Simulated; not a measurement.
# Is VAgPt in the AlB2 type a stable metal?

Question: is the lattice of VAgPt in the AlB2 type stable, and if so, what are its coupling constant and resistivity?

Main program and level: unnamed code; DFT PBEsol, scalar-relativistic, plane waves, PAW.

The structure was built from a prototype and need not be the compound's stable phase.

**1. The structure**

The structure is hexagonal, space group P-6m2 (No. 187). The conventional cell has a = 3.697 Å, b = 3.697 Å, c = 3.881 Å, α = 90.00°, β = 90.00°, γ = 120.00°. V has 6 Pt at 2.88 Å and 6 Ag at 2.88 Å nearest. Nearest to Ag lie 3 Pt at 2.13 Å and 6 V at 2.88 Å. Pt has 3 Ag at 2.13 Å and 6 V at 2.88 Å nearest. Farther neighbours are not listed.

**2. Rough relaxation**

Large forces or a large pressure at the start call for a first relaxation with loose thresholds.

File input.yaml:

```yaml
crystal:
  lattice:
    - [3.69666, 0.0, 0.0]
    - [-1.84833, 3.2014, 0.0]
    - [0.0, 0.0, 3.88149]
  atoms:
    - { symbol: V, position: [0.0, 0.0, 0.0] }
    - { symbol: Ag, position: [0.33333333, 0.66666667, 0.5] }
    - { symbol: Pt, position: [0.66666667, 0.33333333, 0.5] }
kpoints:
  mp_grid: { grid: [6, 6, 6] }
hamiltonian:
  xc: pbesol
scf:
  occupations: { method: gaussian, width: 0.1 }
output:
  forces: true
  stress: true
  eigenvalues: true
relax:
  adjacent_minimum: "off"
  f_tol: 0.05
  max_steps: 80
  cell: { stress_tol: 0.5 }
```

Started as:

```console
$ dft run input.yaml --threads 4 --pin off --max-ram 10240MiB --backend cpu --events-out ev --progress --plain --runs-dir out
```

Numbers of over 12 decimals in the logs are rounded to 6 here.

Log:

```text
The last accepted step is kept in <dir> (removed where the run ends without a failure and the disk answers)
Engine: dft, aarch64-unknown-linux-gnu
Pseudopotentials: kind: paw
Pseudopotential: V, paw, valence charge 13, recommended cutoff 420 eV (normal), V.paw
Pseudopotential: Ag, paw, valence charge 19, recommended cutoff 420 eV (normal), Ag.paw
Pseudopotential: Pt, paw, valence charge 18, recommended cutoff 420 eV (normal), Pt.paw
Functional definition: PBEsol
  exchange = pbesol_x
  correlation = pbesol_c
Crystal: 3 atoms, lattice volume = 45.935 Å³
Basis set: ecut = 420 eV, 889 PW (Γ), exchange–correlation on 50×50×54 points (8 copies of the dense FFT grid, shifted against one another)
Bands: 30, of which v1, the nominal top of the filled ones, is band 25 counted from 1 (24 counted from 0)
Symmetry: 12 space group operations
Space group: P-6m2 (ITA 187), of the structure as read, at distance tolerance 3.6e-5 Å
k-points: 28 of 216 (time reversal used)
Non-local potential: V, projectors of the file, l = 0: 3, l = 1: 2, l = 2: 3, l = 3: 1
Non-local potential: Ag, projectors of the file, l = 0: 3, l = 1: 2, l = 2: 2, l = 3: 1
Non-local potential: Pt, projectors of the file, l = 0: 3, l = 1: 2, l = 2: 2, l = 3: 1
PAW form: soft (Blöchl's): semilocal exchange-correlation on the pseudo side does not see the compensation charge
PAW frozen core: V, regenerated for the run's functional, and the local potential with it (the file was generated under x = pbe(κ = 0.804, μ = 0.219515), c = pbe(β = 0.066725))
PAW frozen core: Ag, regenerated for the run's functional, and the local potential with it (the file was generated under x = pbe(κ = 0.804, μ = 0.219515), c = pbe(β = 0.066725))
PAW frozen core: Pt, regenerated for the run's functional, and the local potential with it (the file was generated under x = pbe(κ = 0.804, μ = 0.219515), c = pbe(β = 0.066725))
PAW one-centre angular grid: V, 590 points (default); XC on 64 Gauss nodes
PAW one-centre angular grid: Ag, 590 points (default); XC on 64 Gauss nodes
PAW one-centre angular grid: Pt, 590 points (default); XC on 64 Gauss nodes
Initial density: superposition of atomic densities (neutral atoms: chi_scale 0, normalization atom), corrected by the library's trained network
Initial wavefunctions: pseudopotential atomic-orbital guess
Functional: x = pbesol(κ = 0.804, μ = 0.123457), c = pbesol(β = 0.046)
SCF iter   1: F=—  HF=-22784.084878 eV  |F-HF|=—  |Δ(HF+E_count)|=         —  Δρ=3.24e-2  dr2=7.56e-1  ethr=1.77e-3  ⟨swp⟩=5.2  Hψ=3014  notcnv=0
preconditioner: auto → Kerker (q_TF=auto, 2.767 Å⁻¹)  [metal: Δε(μ)=0.031 eV  Ē_g=6.373 eV  σ=0.100 eV  W_gap=0.17  n_scr=20 (ndim 8)  ℏωp=27.9 eV  f_vac=0.000  D(μ)=8.68/eV (n_scr^D=144)]
SCF iter   2: F=—  HF=-22784.020723 eV  |F-HF|=—  |Δ(HF+E_count)|=   6.42e-2  Δρ=1.41e-2  dr2=1.66e-1  ethr=1.51e-3  ⟨swp⟩=1.2  Hψ=1069  notcnv=0
SCF iter   3: F=—  HF=-22784.005464 eV  |F-HF|=—  |Δ(HF+E_count)|=   1.53e-2  Δρ=3.12e-3  dr2=4.02e-3  ethr=3.33e-4  ⟨swp⟩=1.0  Hψ=843  notcnv=0  defer=1
SCF iter   4: F=—  HF=-22784.004958 eV  |F-HF|=—  |Δ(HF+E_count)|=   5.07e-4  Δρ=1.47e-3  dr2=9.78e-4  ethr=8.03e-6  ⟨swp⟩=2.2  Hψ=1280  notcnv=0  defer=1
SCF iter   5: F=—  HF=-22784.004727 eV  |F-HF|=—  |Δ(HF+E_count)|=   2.31e-4  Δρ=3.82e-4  dr2=9.21e-5  ethr=1.96e-6  ⟨swp⟩=1.3  Hψ=847  notcnv=0  defer=1
SCF iter   6: F=—  HF=-22784.004713 eV  |F-HF|=—  |Δ(HF+E_count)|=   1.38e-5  Δρ=1.51e-4  dr2=1.48e-5  ethr=1.84e-7  ⟨swp⟩=1.6  Hψ=955  notcnv=0  defer=1
SCF iter   7: F=—  HF=-22784.004710 eV  |F-HF|=—  |Δ(HF+E_count)|=   3.41e-6  Δρ=3.77e-5  dr2=1.19e-6  ethr=2.95e-8  ⟨swp⟩=2.0  Hψ=1064  notcnv=0  defer=1
SCF iter   8: F=-22784.004709 eV  HF=-22784.004709 eV  |F-HF|=1.42e-8  |Δ(HF+E_count)|=   1.07e-7  Δρ=9.50e-6  dr2=3.76e-8  ethr=2.00e-10  ⟨swp⟩=3.3  Hψ=3292  notcnv=0
SCF 1 converged in 8 iterations: F = -22784.004709 eV  dr2 = 3.76e-8
  greatest PAW one-centre occupation: 1.001 electrons in one spin orbital (limit 2), on the Ag atom at site 1 (counted from 0), in its partial waves of l = 0
relax step   1: F+E_penalty+E_count = -22784.00470946 eV  Δ(F+E_penalty+E_count) = +0.000e0 eV  max|allowed force component| = 1.218e-16 eV/Å  Δτ_max = 0.0000 Å  P = +68.144 GPa  Ω = 45.935 Å³  (8 SCF iters, dr2 threshold 1.00e-7 eV, accepted)
Crystal: 3 atoms, lattice volume = 50.125 Å³
Basis set: ecut = 420 eV, 997 PW (Γ), exchange–correlation on 50×50×54 points (8 copies of the dense FFT grid, shifted against one another)
Initial density: handed on by an earlier stage of this run
Initial wavefunctions: those handed on with the density
SCF iter   1: F=—  HF=-22786.531952 eV  |F-HF|=—  |Δ(HF+E_count)|=         —  Δρ=5.27e-2  dr2=2.62e0  ethr=3.10e-3  ⟨swp⟩=5.2  Hψ=3311  notcnv=0
preconditioner: auto → Kerker (q_TF=auto, 2.727 Å⁻¹)  [metal: Δε(μ)=0.016 eV  Ē_g=6.076 eV  σ=0.100 eV  W_gap=0.09  n_scr=20 (ndim 8)  ℏωp=26.7 eV  f_vac=0.000  D(μ)=7.38/eV (n_scr^D=108)]
SCF iter   2: F=—  HF=-22786.345493 eV  |F-HF|=—  |Δ(HF+E_count)|=   1.86e-1  Δρ=1.88e-2  dr2=4.01e-1  ethr=3.10e-3  ⟨swp⟩=2.0  Hψ=1172  notcnv=0  defer=1
SCF iter   3: F=—  HF=-22786.314624 eV  |F-HF|=—  |Δ(HF+E_count)|=   3.09e-2  Δρ=6.79e-3  dr2=1.30e-2  ethr=8.01e-4  ⟨swp⟩=1.1  Hψ=842  notcnv=0  defer=2
SCF iter   4: F=—  HF=-22786.313634 eV  |F-HF|=—  |Δ(HF+E_count)|=   9.90e-4  Δρ=4.87e-3  dr2=1.17e-2  ethr=2.59e-5  ⟨swp⟩=2.0  Hψ=1511  notcnv=0  defer=2
SCF iter   5: F=—  HF=-22786.311989 eV  |F-HF|=—  |Δ(HF+E_count)|=   1.64e-3  Δρ=1.84e-3  dr2=3.46e-3  ethr=2.34e-5  ⟨swp⟩=1.0  Hψ=838  notcnv=0  defer=2
SCF iter   6: F=—  HF=-22786.311660 eV  |F-HF|=—  |Δ(HF+E_count)|=   3.29e-4  Δρ=2.66e-4  dr2=4.28e-5  ethr=6.91e-6  ⟨swp⟩=1.0  Hψ=839  notcnv=0  defer=2
SCF iter   7: F=—  HF=-22786.311623 eV  |F-HF|=—  |Δ(HF+E_count)|=   3.75e-5  Δρ=9.33e-5  dr2=5.81e-6  ethr=8.57e-8  ⟨swp⟩=2.1  Hψ=1131  notcnv=0  defer=2
SCF iter   8: F=—  HF=-22786.311622 eV  |F-HF|=—  |Δ(HF+E_count)|=   7.42e-7  Δρ=2.08e-5  dr2=3.45e-7  ethr=1.16e-8  ⟨swp⟩=1.8  Hψ=956  notcnv=0  defer=2
SCF iter   9: F=-22786.311622 eV  HF=-22786.311622 eV  |F-HF|=2.63e-8  |Δ(HF+E_count)|=   7.45e-8  Δρ=6.77e-6  dr2=3.96e-8  ethr=6.00e-10  ⟨swp⟩=4.5  Hψ=2757  notcnv=0
SCF 2 converged in 9 iterations: F = -22786.311622 eV  dr2 = 3.96e-8
relax step   2: F+E_penalty+E_count = -22786.31162209 eV  Δ(F+E_penalty+E_count) = -2.307e0 eV  max|allowed force component| = 3.207e-16 eV/Å  Δτ_max = 0.0000 Å  P = +30.292 GPa  Ω = 50.125 Å³  energy of the carried Pulay correction = -1.949e-3 eV  (9 SCF iters, dr2 threshold 3.00e-7 eV, accepted)
[...]
relax step   5: F+E_penalty+E_count = -22789.29577322 eV  Δ(F+E_penalty+E_count) = -6.749e-1 eV  max|allowed force component| = 3.701e-17 eV/Å  Δτ_max = 0.0000 Å  P = -0.544 GPa  Ω = 50.082 Å³  energy of the carried Pulay correction = -2.429e-3 eV  (7 SCF iters, dr2 threshold 3.00e-7 eV, accepted)
relax step   6: F+E_penalty+E_count = -22789.92643983 eV  Δ(F+E_penalty+E_count) = -6.307e-1 eV  max|allowed force component| = 1.850e-16 eV/Å  Δτ_max = 0.0000 Å  P = -2.444 GPa  Ω = 48.335 Å³  energy of the carried Pulay correction = -1.808e-3 eV  (7 SCF iters, dr2 threshold 3.00e-7 eV, accepted)
relax step   7: F+E_penalty+E_count = -22790.54414275 eV  Δ(F+E_penalty+E_count) = -6.177e-1 eV  max|allowed force component| = 1.326e-16 eV/Å  Δτ_max = 0.0000 Å  P = -2.083 GPa  Ω = 46.312 Å³  energy of the carried Pulay correction = -1.026e-3 eV  (7 SCF iters, dr2 threshold 3.00e-7 eV, accepted)
relax step   8: F+E_penalty+E_count = -22790.97784673 eV  Δ(F+E_penalty+E_count) = -4.337e-1 eV  max|allowed force component| = 6.476e-17 eV/Å  Δτ_max = 0.0000 Å  P = +2.058 GPa  Ω = 44.157 Å³  energy of the carried Pulay correction = -1.347e-4 eV  (6 SCF iters, dr2 threshold 3.00e-7 eV, accepted)
relax step   9: F+E_penalty+E_count = -22790.99818647 eV  Δ(F+E_penalty+E_count) = -2.034e-2 eV  max|allowed force component| = 1.141e-16 eV/Å  Δτ_max = 0.0000 Å  P = +7.694 GPa  Ω = 42.729 Å³  energy of the carried Pulay correction = +4.646e-4 eV  (6 SCF iters, dr2 threshold 3.00e-7 eV, accepted)
relax step  10: F+E_penalty+E_count = -22791.04766529 eV  Δ(F+E_penalty+E_count) = -4.948e-2 eV  max|allowed force component| = 6.785e-17 eV/Å  Δτ_max = 0.0000 Å  P = -2.317 GPa  Ω = 44.439 Å³  energy of the carried Pulay correction = -3.450e-4 eV  (6 SCF iters, dr2 threshold 3.00e-7 eV, accepted)
relax step  11: F+E_penalty+E_count = -22791.05074961 eV  Δ(F+E_penalty+E_count) = -3.084e-3 eV  max|allowed force component| = 1.018e-16 eV/Å  Δτ_max = 0.0000 Å  P = +0.276 GPa  Ω = 44.016 Å³  energy of the carried Pulay correction = -1.354e-4 eV  (6 SCF iters, dr2 threshold 3.00e-7 eV, accepted)
relax step  12: F+E_penalty+E_count = -22791.17970638 eV  Δ(F+E_penalty+E_count) = -1.290e-1 eV  max|allowed force component| = 1.264e-16 eV/Å  Δτ_max = 0.0000 Å  P = +4.973 GPa  Ω = 44.016 Å³  stress off target by 7.30e0 GPa  SCF on the basis re-selected at this cell (its energy is not comparable with the rows above)  (7 SCF iters)
relax step  13: F+E_penalty+E_count = -22791.20266744 eV  Δ(F+E_penalty+E_count) = -2.296e-2 eV  max|allowed force component| = 0.000e0 eV/Å  Δτ_max = 0.0000 Å  P = +1.160 GPa  Ω = 44.767 Å³  energy of the carried Pulay correction = -3.048e-4 eV  (6 SCF iters, dr2 threshold 3.00e-7 eV, accepted)
relax step  14: F+E_penalty+E_count = -22791.20402447 eV  Δ(F+E_penalty+E_count) = -1.357e-3 eV  max|allowed force component| = 6.014e-17 eV/Å  Δτ_max = 0.0000 Å  P = -0.023 GPa  Ω = 45.021 Å³  energy of the carried Pulay correction = -4.068e-4 eV  (6 SCF iters, dr2 threshold 3.00e-7 eV, accepted)
iter 1 solved again at ethr=2.26e-8 eV; its pass at ethr=3.10e-3 eV (dr2=1.13e-5 eV) is discarded
SCF iter   1: F=—  HF=-22791.204399 eV  |F-HF|=—  |Δ(HF+E_count)|=         —  Δρ=1.05e-4  dr2=3.09e-7  ethr=2.26e-8  ⟨swp⟩=3.0  Hψ=4955  notcnv=0
preconditioner: auto → none  [metal: Δε(μ)=0.062 eV  Ē_g=5.829 eV  σ=0.100 eV  W_gap=0.32  n_scr=8 (ndim 8)  ℏωp=28.2 eV  f_vac=0.000  D(μ)=2.34/eV (n_scr^D=26)]
SCF iter   2: F=—  HF=-22791.204408 eV  |F-HF|=—  |Δ(HF+E_count)|=   9.40e-6  Δρ=5.13e-5  dr2=6.72e-8  ethr=6.19e-10  ⟨swp⟩=2.5  Hψ=1540  notcnv=0
SCF iter   3: F=—  HF=-22791.204409 eV  |F-HF|=—  |Δ(HF+E_count)|=   5.18e-7  Δρ=9.96e-6  dr2=6.61e-9  ethr=1.34e-10  ⟨swp⟩=2.1  Hψ=1063  notcnv=0
iter 4 did not close the SCF: its close was put off for the readings that it lacked (scf_convergence_deferred on its scf_iter line)
SCF iter   4: F=-22791.204409 eV  HF=-22791.204409 eV  |F-HF|=3.89e-10  |Δ(HF+E_count)|=   1.69e-8  Δρ=1.41e-6  dr2=9.33e-11  ethr=1.32e-11  ⟨swp⟩=2.0  Hψ=1460  notcnv=0
iter 5 did not close the SCF: its close was put off for the readings that it lacked (scf_convergence_deferred on its scf_iter line)
SCF iter   5: F=-22791.204409 eV  HF=-22791.204409 eV  |F-HF|=0.00e0  |Δ(HF+E_count)|=  4.04e-10  Δρ=2.16e-7  dr2=5.59e-12  ethr=1.00e-12  ⟨swp⟩=1.0  Hψ=840  notcnv=0
SCF iter   6: F=-22791.204409 eV  HF=-22791.204409 eV  |F-HF|=7.28e-12  |Δ(HF+E_count)|=  3.64e-12  Δρ=2.43e-8  dr2=1.49e-13  ethr=1.00e-12  ⟨swp⟩=1.0  Hψ=1792  notcnv=0
SCF 15 converged in 6 iterations: F = -22791.204409 eV  dr2 = 1.49e-13
relax step  15: F+E_penalty+E_count = -22791.20440875 eV  Δ(F+E_penalty+E_count) = -3.843e-4 eV  max|allowed force component| = 5.860e-17 eV/Å  Δτ_max = 0.0000 Å  P = -0.025 GPa  Ω = 45.021 Å³  stress off target by 3.63e-2 GPa  SCF on the basis re-selected at this cell (its energy is not comparable with the rows above)  (6 SCF iters)
basis re-selected at this cell: Δ(F+E_penalty+E_count) = -3.843e-4 eV, ΔP = -0.002 GPa vs the last step (what re-selecting the basis moved, of the pressure what is left beyond the Pulay correction that the steps carried, after the strain that the cell walked since its last selection, with what the two solves' SCF thresholds leave and, on support functions, any second-order correction that the steps lacked; it is no m [...]
SCF converged after 6 iterations
Free energy (F): -22791.204409 eV
Harris-Foulkes:  -22791.204409 eV  (|F-HF|=7.28e-12)
Internal energy: -22791.192721 eV  (E = F + TS)
E sigma→0 (E₀):  -22791.198565 eV
Entropy (-TS):   -0.011687 eV (-3.896 meV/atom)
Fermi energy:    19.396888 eV
--- Per-component energies (eV) ---
  E_band       = -515.206864
  E_kinetic    = 1500.895113
  E_local      = -4617.717540  (includes V_loc(G=0)·N_el)
  E_nonlocal   = 238.602422
  E_hartree    = 1981.250517
  E_xc         = -574.818467
  E_vxc        = -703.384570  (∫ρ·V_xc dr)
  E_paw        = -14234.953267  (= ΣΔE_a)
  E_vpaw       = -896.104090  (= ΣTr[D̂ρ^β])
  E_aug_tail   = 0.000754  (compensation charges beyond the density's cutoff)
  E_ewald      = -7085.211653
  E_core_change = 0.759399  (= ΣΔE_core)
  E_smearing   = -0.011687  (= −TS)
  E_closure    = 0.000000  (closes the sum)
  Σ components = -22791.204409   (vs F -22791.204409, Δ=0.00e0)
--- Forces (eV/Å), atoms counted from 1 ---
  atom   1  V     -0.00000000     0.00000000     0.00000000
  atom   2  Ag    -0.00000000    -0.00000000     0.00000000
  atom   3  Pt    -0.00000000     0.00000000     0.00000000
  max |Σ_I F_I| component: 4.63e-17 eV/Å
--- Stress (GPa, compression-positive) ---
       -0.019447       0.000000       0.000000
       -0.000000      -0.019447       0.000000
        0.000000       0.000000      -0.036269
  P = ⅓ Tr σ = -0.0251 GPa (-0.251 kbar)
--- Band table (eV; the first three rows and the last of 28) ---
  k-point 0: bands = [... 21 lower, 18.1445, 18.2868, 18.2868, 18.3799, 18.3799, 21.2106, 21.2106, 25.5977, ... 1 higher]
  k-point 1: bands = [... 21 lower, 17.1939, 17.1939, 18.8535, 19.4006, 19.4006, 20.8408, 20.8408, 25.7491, ... 1 higher]
  k-point 2: bands = [... 21 lower, 16.0802, 17.5981, 20.2139, 20.2139, 20.4558, 20.4558, 20.5093, 25.2195, ... 1 higher]
  k-point 27: bands = [... 21 lower, 18.2684, 18.8267, 19.2008, 19.2624, 20.5281, 21.2333, 21.5344, 23.1843, ... 1 higher]
--- Relaxed structure (13 steps of the walk, 13 accepted, 2 SCFs on fresh bases) ---
  F+E_penalty+E_count = -22791.20440875 eV   max|allowed force component| = 5.860e-17 eV/Å   (the final SCF, on the basis selected at the relaxed cell)
  cell:  # Å, volume = 45.0214 Å³
    - [4.446014, 0, 0.0]
    - [-2.223007, 3.850361, 0.0]
    - [0.0, 0.0, 2.629946]
  atoms:
    - { symbol: V, position: [0, 0, 0.0] }
    - { symbol: Ag, position: [0.333333, 0.666667, 0.5] }
    - { symbol: Pt, position: [0.666667, 0.333333, 0.5] }
```

The job ended after 18 s (4 threads of Arm Neoverse V1, shared host; peak memory 0.38 GiB).

This run has no spin polarisation, although V can carry a moment.

Step by step:

```csv
step,energy less that of the first step (eV),largest force component (eV/Å),pressure (GPa),volume (Å³)
1,0.0000,0.0000,68.14,45.94
2,-2.3069,0.0000,30.29,50.13
3,-3.7403,0.0000,12.46,51.46
4,-4.6162,0.0000,3.72,51.25
5,-5.2911,0.0000,-0.54,50.08
6,-5.9217,0.0000,-2.44,48.33
7,-6.5394,0.0000,-2.08,46.31
8,-6.9731,0.0000,2.06,44.16
9,-6.9935,0.0000,7.69,42.73
10,-7.0430,0.0000,-2.32,44.44
11,-7.0460,0.0000,0.28,44.02
12*,-7.1750,0.0000,4.97,44.02
13,-7.1980,0.0000,1.16,44.77
14,-7.1993,0.0000,-0.02,45.02
15*,-7.1997,0.0000,-0.03,45.02
```

Relaxation steps marked * repeat the geometry before them on a plane-wave basis chosen anew for their cell, so energy and pressure can jump there.

Forces are held to the 12 operations that the run works with; a distortion that breaks them can't arise in this run.

```csv
cell as run,before,after,change
a (Å),3.697,4.446,+20.3 %
b (Å),3.697,4.446,+20.3 %
c (Å),3.881,2.630,-32.2 %
volume (Å³/atom),15.31,15.01,-2.0 %
```

Final coordinates:

```cif
data_structure
_symmetry_space_group_name_H-M 'P 1'
_symmetry_Int_Tables_number 1
_cell_length_a 4.4460
_cell_length_b 4.4460
_cell_length_c 2.6299
_cell_angle_alpha 90.000
_cell_angle_beta 90.000
_cell_angle_gamma 120.000
_cell_volume 45.02
loop_
_atom_site_label
_atom_site_type_symbol
_atom_site_fract_x
_atom_site_fract_y
_atom_site_fract_z
_atom_site_occupancy
V1 V 0.00000 0.00000 0.00000 1
Ag2 Ag 0.33333 0.66667 0.50000 1
Pt3 Pt 0.66667 0.33333 0.50000 1
```

Numbers from this step:

| Property | Result |
| --- | --- |
| pressure | -0.02505 GPa |
| volume per atom | 15.01 Å³/atom |
| metallic on mesh | yes |
| gap on the k-mesh | 0 eV |

The largest force is now zero by symmetry and the largest stress component 0.036 GPa.

**3. Relaxing cell and atoms**

The structure is brought to rest under this functional.

input.yaml, the sections that differ from step 2:

```yaml
crystal:
  lattice:
    - [4.4460138401, 0.0, 0.0]
    - [-2.2230069201, 3.8503609311, 0.0]
    - [0.0, 0.0, 2.6299457634]
  atoms:
    - { symbol: V, position: [0.0, 0.0, 0.0] }
    - { symbol: Ag, position: [0.3333333333, 0.6666666667, 0.5] }
    - { symbol: Pt, position: [0.6666666667, 0.3333333333, 0.5] }
kpoints:
  mp_grid: { grid: [9, 9, 12] }
relax:
  adjacent_minimum: "off"
  f_tol: 0.005
  max_steps: 80
  cell: { stress_tol: 0.05 }
# hamiltonian, scf, output: as in step 2
```

Log:

```text
[the first part of the log is left out]
  E_paw        = -14234.761437  (= ΣΔE_a)
  E_vpaw       = -895.775835  (= ΣTr[D̂ρ^β])
  E_aug_tail   = 0.000754  (compensation charges beyond the density's cutoff)
  E_ewald      = -7084.987922
  E_core_change = 0.759399  (= ΣΔE_core)
  E_smearing   = -0.011264  (= −TS)
  E_closure    = 0.000000  (closes the sum)
  Σ components = -22791.184873   (vs F -22791.184873, Δ=0.00e0)
[...]
--- Stress (GPa, compression-positive) ---
       -0.020928      -0.000000       0.000000
       -0.000000      -0.020928       0.000000
        0.000000       0.000000      -0.031971
  P = ⅓ Tr σ = -0.0246 GPa (-0.246 kbar)
--- Band table (eV; the first three rows and the last of 84) ---
[...]
--- Relaxed structure (3 steps of the walk, 3 accepted, 1 SCFs on fresh bases) ---
[...]
cell:  # Å, volume = 45.0260 Å³
    - [4.438904, 2.882131204120642e-11, 0.0]
    - [-2.219452, 3.844204, 0.0]
    - [0.0, 0.0, 2.638648]
  atoms:
    - { symbol: V, position: [0, 0, 0.0] }
    - { symbol: Ag, position: [0.333333, 0.666667, 0.500000] }
    - { symbol: Pt, position: [0.666667, 0.333333, 0.500000] }
```

It took 14 s on 4 threads; peak memory 0.46 GiB; 53 s of CPU time.

The steps of the relaxation:

```csv
step,energy less that of the first step (eV),largest force component (eV/Å),pressure (GPa),volume (Å³)
1,0.0000,0.0000,-0.01,45.02
2,-0.0006,0.0000,0.12,45.00
3,-0.0010,0.0000,-0.02,45.03
4,-0.0010,0.0000,-0.02,45.03
```

The log counts 1 steps on a newly chosen plane-wave basis, not all of them marked here; energy and pressure can jump at such steps.

```csv
"conventional cell, symmetrised",before,after,change
a (Å),4.446,4.439,-0.2 %
b (Å),4.446,4.439,-0.2 %
c (Å),2.630,2.639,+0.3 %
volume (Å³/atom),15.01,15.01,+0.0 %
```

The relaxed structure:

```xyz
3
Lattice="4.4389 0.0000 0.0000 -2.2195 3.8442 0.0000 0.0000 0.0000 2.6386" Properties=species:S:1:pos:R:3 pbc="T T T"
V     0.0000    0.0000    0.0000
Ag    0.0000    2.5628    1.3193
Pt    2.2195    1.2814    1.3193
```

Numbers from this step:

```yaml
pressure: -0.02461 GPa
```

The largest force is now zero by symmetry and the largest stress component 0.032 GPa.

(Part 1 of 3 ends here.)

[Logs are printed without paths, hosts, clocks, repeated set-up lines and the standing remarks that a program may print on its own settings, such as how far it seeks lower states.]

[Hosts, paths, dates, database ids (printed as entryN), source tags and the programs' standing remarks are cut or masked in the printed files.]
